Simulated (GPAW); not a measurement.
**Work function of 1T-SiS2 monolayer at several levels**

Aim: the work function of both faces of 1T-SiS2 monolayer, and its spread over functionals and bases. Where a layer proves gapped, the work function hangs on where the smearing puts the Fermi level, and the band edges take its place.

Program: GPAW 26.7.0. Level of theory: GPAW, PAW setups; layer in a repeated cell with vacuum, relaxation of atoms and in-plane cell, in the first sound run; inputs show where later runs differ. Results are calculated unless marked as measured.

### Step 1. The structure

The cell holds 3 atoms: 2 S and 1 Si. Cell: a = 3.300 Å, b = 3.300 Å, c = 17.789 Å, α = 90.0°, β = 90.0°, γ = 120.0°. Vacuum lies along c.

### Step 2. Relaxing the atoms

The atoms are relaxed first, since the surface dipole, and with it the work function, follows the positions of the outer layers.

run.py reads:

```python
import json
import numpy as np
from ase import Atoms
from ase.filters import FrechetCellFilter
from ase.optimize import BFGS
from gpaw import GPAW, PW

slab = Atoms(
    ['S', 'Si', 'S'],
    positions=[
        [1.65000, 0.95263, 8.00000],
        [0.00000, 0.00000, 8.89443],
        [-0.00000, 1.90526, 9.78885]],
    cell=[[3.3, 0.0, 0.0], [-1.65, 2.85788, 0.0], [0.0, 0.0, 17.7889]],
    pbc=[True, True, True])

slab.calc = GPAW(mode=PW(600), xc='PBE', kpts={'size': (12, 12, 1), 'gamma': True},
                 occupations={'name': 'fermi-dirac', 'width': 0.05}, nbands='200%',
                 convergence={'density': 1e-05}, maxiter=200,
                 symmetry={'tolerance': 1e-3}, txt='slab.txt')
result = {}
# The in-plane cell is free; stress needs a cell that repeats along all three vectors
path = []
opt = BFGS(FrechetCellFilter(slab, mask=[1, 1, 0, 0, 0, 1]), maxstep=0.2)
opt.attach(lambda: path.append((slab.get_potential_energy(), slab.positions.tolist(), slab.get_forces().tolist())))
result['relaxed'] = bool(opt.run(fmax=0.02, steps=45))
result['path'] = path
result['cell'] = slab.cell.tolist()
print('in-plane lattice', slab.cell.cellpar().round(4)[[0, 1, 5]])
energy = slab.get_potential_energy()
fermi = slab.calc.get_fermi_level()
v = slab.calc.get_electrostatic_potential().mean((0, 1)) - fermi
n = slab.calc.get_pseudo_density().mean((0, 1))
L = slab.cell[2, 2]
z = np.arange(len(v)) * L / len(v)
low, high = slab.positions[:, 2].min(), slab.positions[:, 2].max()
below, above = np.interp([low - 5.8, high + 5.8], z, v)
slopes = [np.interp(x, z, np.gradient(v, z)) for x in (low - 5.8, high + 5.8)]
eps = np.array([[slab.calc.get_eigenvalues(k, s) for k in range(len(slab.calc.get_ibz_k_points()))]
                for s in range(slab.calc.get_number_of_spins())]) - fermi
top, bottom = eps[eps < 0].max(), eps[eps > 0].min()
dipole = slab.get_dipole_moment()[2]
print(f'energy {energy:.4f} eV, Fermi level {fermi:.4f} eV, dipole {dipole:.5f} e A')
print(f'potential 5.8 A off the faces, from the Fermi level: lower {below:.4f} eV, upper {above:.4f} eV')
print(f'slope of the potential there: lower {slopes[0]:.5f}, upper {slopes[1]:.5f} eV/A')
print(f'nearest levels on the mesh: {top:.4f} and {bottom:.4f} eV')
print('magnetic moment', round(slab.get_magnetic_moment(), 3))
result.update(energy=energy, fermi=fermi, dipole=dipole, below=below, above=above, slopes=slopes, edges=[top, bottom],
              z=z.tolist(), v=v.tolist(), n=n.tolist(), positions=slab.positions.tolist(),
              forces=slab.get_forces(apply_constraint=False).tolist(), moments=slab.get_magnetic_moments().tolist())
json.dump(result, open('result.json', 'w'))
```

Run with:

```bash
$ OMP_NUM_THREADS=1 OPENBLAS_NUM_THREADS=1 python run.py
```

The program printed:

```text
Step          Energy          fmax
BFGS:    0      -12.247285        6.551306
BFGS:    1      -13.723337        4.416572
BFGS:    2      -14.832981        1.625741
BFGS:    3      -14.980095        0.984763
BFGS:    4      -15.043863        1.112632
BFGS:    5      -15.115371        0.991522
BFGS:    6      -15.184301        0.565638
BFGS:    7      -15.221482        0.249797
BFGS:    8      -15.225585        0.013315
in-plane lattice [  3.3025   3.3025 120.    ]
energy -15.2256 eV, Fermi level -1.9505 eV, dipole -0.00042 e A
potential 5.8 A off the faces, from the Fermi level: lower 5.7553 eV, upper 5.7569 eV
slope of the potential there: lower -0.00044, upper -0.00044 eV/A
nearest levels on the mesh: -0.7228 and 0.6721 eV
magnetic moment 0.0
```

Run time: 4.2 min. Hardware: 1 thread of Arm Neoverse V1, shared host; peak memory 0.31 GiB.

This step gave:

```
dipole along the normal                    : -4.16e-4 e·Å
levels nearest the Fermi level on the mesh : -0.7228, 0.6721 eV from the Fermi level
```

Electrostatic potential energy of an electron (without an applied field's), less the Fermi level, planar mean against z:

```
z (Å)  electrostatic potential energy of an electron (without an applied field's), less the Fermi level, planar mean (eV)
    0                                                                                                                5.76
    1                                                                                                                5.76
    2                                                                                                                5.76
    3                                                                                                                5.75
    4                                                                                                                5.75
    5                                                                                                                5.74
    6                                                                                                                5.40
    7                                                                                                               -2.10
    8                                                                                                               -8.95
    9                                                                                                               -13.2
   10                                                                                                               -14.1
   11                                                                                                                1.57
   12                                                                                                                5.58
   13                                                                                                                5.75
   14                                                                                                                5.76
   15                                                                                                                5.76
   16                                                                                                                5.76
   17                                                                                                                5.76
```

The pseudo valence density, planar mean by z:

```
z (Å)  pseudo valence density, planar mean (e/Å³)
  4.0                                      3.9e-5
  4.5                                      1.8e-4
  5.0                                      8.6e-4
  5.5                                     0.00411
  6.0                                      0.0201
  6.5                                      0.0939
  7.0                                       0.304
  7.5                                       0.377
  8.0                                       0.487
  8.5                                       0.336
  9.0                                       0.244
  9.5                                       0.415
 10.0                                       0.464
 10.5                                       0.390
 11.0                                       0.200
 11.5                                      0.0490
 12.0                                      0.0101
 12.5                                     0.00210
 13.0                                      4.4e-4
 13.5                                      9.5e-5
 14.0                                      2.0e-5
```

The relaxation lowered the energy of the cell by 2.98 eV (energies extrapolated to zero smearing; the optimiser's log prints free energies). The largest force left on a free atom is 0.0041 eV/Å.

### Step 3. Plane waves, PBE

With the geometry fixed, the planar mean of the potential gives the vacuum level on each side.

This step: GPAW, PAW setups; slab in vacuum (GPAW 26.7.0).

The cell differs from the one that the last finished run ended in (c 17.789 → 18.654 Å).

run.py: that of step 2 with these lines changed.

```diff
@@ -3,4 +3,2 @@
 from ase import Atoms
-from ase.filters import FrechetCellFilter
-from ase.optimize import BFGS
 from gpaw import GPAW, PW
@@ -10,21 +8,14 @@
     positions=[
-        [1.65000, 0.95263, 8.00000],
-        [0.00000, 0.00000, 8.89443],
-        [-0.00000, 1.90526, 9.78885]],
-    cell=[[3.3, 0.0, 0.0], [-1.65, 2.85788, 0.0], [0.0, 0.0, 17.7889]],
-    pbc=[True, True, True])
+        [1.65126, 0.95336, 8.00000],
+        [-0.00000, -0.00000, 9.32675],
+        [-0.00000, 1.90672, 10.65349]],
+    cell=[[3.30252, -0.0, 0.0], [-1.65126, 2.86006, 0.0], [0.0, 0.0, 18.6535]],
+    pbc=[True, True, False])
 
-slab.calc = GPAW(mode=PW(600), xc='PBE', kpts={'size': (12, 12, 1), 'gamma': True},
+slab.calc = GPAW(mode=PW(400), xc='PBE', kpts={'size': (12, 12, 1), 'gamma': True},
                  occupations={'name': 'fermi-dirac', 'width': 0.05}, nbands='200%',
                  convergence={'density': 1e-05}, maxiter=200,
+                 poissonsolver={'dipolelayer': 'xy'},
                  symmetry={'tolerance': 1e-3}, txt='slab.txt')
 result = {}
-# The in-plane cell is free; stress needs a cell that repeats along all three vectors
-path = []
-opt = BFGS(FrechetCellFilter(slab, mask=[1, 1, 0, 0, 0, 1]), maxstep=0.2)
-opt.attach(lambda: path.append((slab.get_potential_energy(), slab.positions.tolist(), slab.get_forces().tolist())))
-result['relaxed'] = bool(opt.run(fmax=0.02, steps=45))
-result['path'] = path
-result['cell'] = slab.cell.tolist()
-print('in-plane lattice', slab.cell.cellpar().round(4)[[0, 1, 5]])
 energy = slab.get_potential_energy()
```

The program printed:

```text
energy -15.2027 eV, Fermi level -2.1278 eV, dipole -0.00007 e A
potential 5.8 A off the faces, from the Fermi level: lower 5.7568 eV, upper 5.7580 eV
slope of the potential there: lower -0.00000, upper 0.00000 eV/A
nearest levels on the mesh: -0.7233 and 0.6727 eV
magnetic moment 0.0
```

Wall time 16 s (1 thread); peak memory 0.18 GiB.

This step gave:

```
dipole along the normal                    : -7.34e-5 e·Å
levels nearest the Fermi level on the mesh : -0.7233, 0.6727 eV from the Fermi level
upper work function                        : 5.758 eV
lower work function                        : 5.757 eV
upper ionisation energy                    : 6.481 eV
```

The electrostatic potential energy of an electron (without an applied field's), less the Fermi level, planar mean by z:

```
z (Å)  electrostatic potential energy of an electron (without an applied field's), less the Fermi level, planar mean (eV)
    0                                                                                                                5.76
    1                                                                                                                5.76
    2                                                                                                                5.76
    3                                                                                                                5.76
    4                                                                                                                5.76
    5                                                                                                                5.75
    6                                                                                                                5.67
    7                                                                                                                3.62
    8                                                                                                               -17.4
    9                                                                                                               -10.2
   10                                                                                                               -6.83
   11                                                                                                               -8.38
   12                                                                                                                5.04
   13                                                                                                                5.73
   14                                                                                                                5.76
   15                                                                                                                5.76
   16                                                                                                                5.76
   17                                                                                                                5.76
   18                                                                                                                5.76
```

The pseudo valence density, planar mean by z:

z (Å), pseudo valence density, planar mean (e/Å³) and a bar from the least value:
```
     0.00      0.000 
     0.62      0.000 
     1.24      0.000 
     1.87      0.000 
     2.49      0.000 
     3.11      0.000 
     3.73      0.000 
     4.35      0.000 
     5.18      0.000 
     5.80      0.003 
     6.43      0.019 #
     7.05      0.127 ########
     7.67      0.388 ########################
     8.29      0.485 ##############################
     8.91      0.343 #####################
     9.53      0.267 #################
    10.16      0.481 ##############################
    10.78      0.373 #######################
    11.40      0.216 #############
    12.02      0.037 ##
    12.64      0.005 
    13.26      0.001 
    14.09      0.000 
    14.72      0.000 
    15.34      0.000 
    15.96      0.000 
    16.58      0.000 
    17.20      0.000 
    17.82      0.000 
    18.45      0.000
```

The layer is gapped, so the Fermi level lies somewhere inside the gap, set by smearing and numerics, and these work functions are no property of the material; the band edges below the vacuum level are. The potential is flat to 4.5e-6 eV/Å where it is read, so the vacuum is wide enough.

### Step 4. Self-consistent run: xc = "RPBE"

The same geometry under RPBE, to see how far the functional moves the levels against the vacuum.

run.py: that of step 3 with these lines changed.

```diff
@@ -14,3 +14,3 @@
 
-slab.calc = GPAW(mode=PW(400), xc='PBE', kpts={'size': (12, 12, 1), 'gamma': True},
+slab.calc = GPAW(mode=PW(400), xc='RPBE', kpts={'size': (12, 12, 1), 'gamma': True},
                  occupations={'name': 'fermi-dirac', 'width': 0.05}, nbands='200%',
```

The program printed:

```text
energy -14.2713 eV, Fermi level -2.0133 eV, dipole -0.00007 e A
potential 5.8 A off the faces, from the Fermi level: lower 5.6413 eV, upper 5.6425 eV
slope of the potential there: lower -0.00000, upper 0.00000 eV/A
nearest levels on the mesh: -0.7647 and 0.7141 eV
magnetic moment 0.0
```

Wall time 16 s (1 thread); peak memory 0.18 GiB.

Numbers from this step:

| Property | Result |
| --- | --- |
| dipole along the normal | -7.33e-5 e·Å |
| levels nearest the Fermi level on the mesh | -0.7647, 0.7141 eV from the Fermi level |
| upper work function | 5.643 eV |
| lower work function | 5.641 eV |
| upper ionisation energy | 6.407 eV |

Electrostatic potential energy of an electron (without an applied field's), less the Fermi level, planar mean against z:

z (Å), electrostatic potential energy of an electron (without an applied field's), less the Fermi level, planar mean (eV) and a bar from the least value:
```
      0.0        5.6 ##############################
      0.5        5.6 ##############################
      1.0        5.6 ##############################
      1.5        5.6 ##############################
      2.0        5.6 ##############################
      2.5        5.6 ##############################
      3.0        5.6 ##############################
      3.5        5.6 ##############################
      4.0        5.6 ##############################
      4.5        5.6 ##############################
      5.0        5.6 ##############################
      5.5        5.6 ##############################
      6.0        5.5 ##############################
      6.5        5.2 #############################
      7.0        3.5 ###########################
      7.5       -3.9 ##################
      8.0      -17.5 
      8.5       -7.9 ############
      9.0      -10.3 #########
      9.5      -12.6 ######
     10.0       -6.9 ##############
     10.5      -15.8 ##
     11.0       -8.5 ############
     11.5        2.3 ##########################
     12.0        4.9 #############################
     12.5        5.5 ##############################
     13.0        5.6 ##############################
     13.5        5.6 ##############################
     14.0        5.6 ##############################
     14.5        5.6 ##############################
     15.0        5.6 ##############################
     15.5        5.6 ##############################
     16.0        5.6 ##############################
     16.5        5.6 ##############################
     17.0        5.6 ##############################
     17.5        5.6 ##############################
     18.0        5.6 ##############################
     18.5        5.6 ##############################
```

Pseudo valence density, planar mean against z:

```
z (Å)  pseudo valence density, planar mean (e/Å³)
 0.00                                      5.3e-7
 0.41                                      5.2e-7
 1.04                                           0
 1.45                                           0
 2.07                                           0
 2.49                                           0
 2.90                                           0
 3.52                                      2.7e-6
 3.94                                      9.2e-6
 4.56                                      5.9e-5
 4.97                                      2.1e-4
 5.39                                      7.5e-4
 6.01                                     0.00506
 6.43                                      0.0187
 7.05                                       0.127
 7.46                                       0.320
 7.88                                       0.372
 8.50                                       0.481
 8.91                                       0.343
 9.53                                       0.267
 9.95                                       0.422
10.57                                       0.403
10.98                                       0.388
11.40                                       0.217
12.02                                      0.0362
12.44                                     0.00967
13.06                                     0.00142
13.47                                      4.0e-4
13.89                                      1.1e-4
14.51                                      1.6e-5
14.92                                      4.6e-6
15.54                                      7.8e-7
15.96                                           0
16.37                                           0
17.00                                           0
17.41                                           0
18.03                                           0
18.45                                     -5.0e-7
```

Force by atom:

```
atom  x (eV/Å)  y (eV/Å)  z (eV/Å)   size
  S1     0.000     0.000    -0.119  0.119
 Si2     0.000     0.000     0.000  0.000
  S3     0.000     0.000     0.119  0.119
```

The highest filled level lies 0.765 eV under the Fermi level, so the ionisation energy from the upper face is 5.643 + 0.765 = 6.407 eV, against 6.481 eV in the base run.

(Continued in part 2 of 2.)

[Logs are printed without paths, hosts, clocks, repeated set-up lines and the standing remarks that a program may print on its own settings, such as how far it seeks lower states.]

[Hosts, paths, dates, database ids (printed as entryN), source tags and the programs' standing remarks are cut or masked in the printed files.]
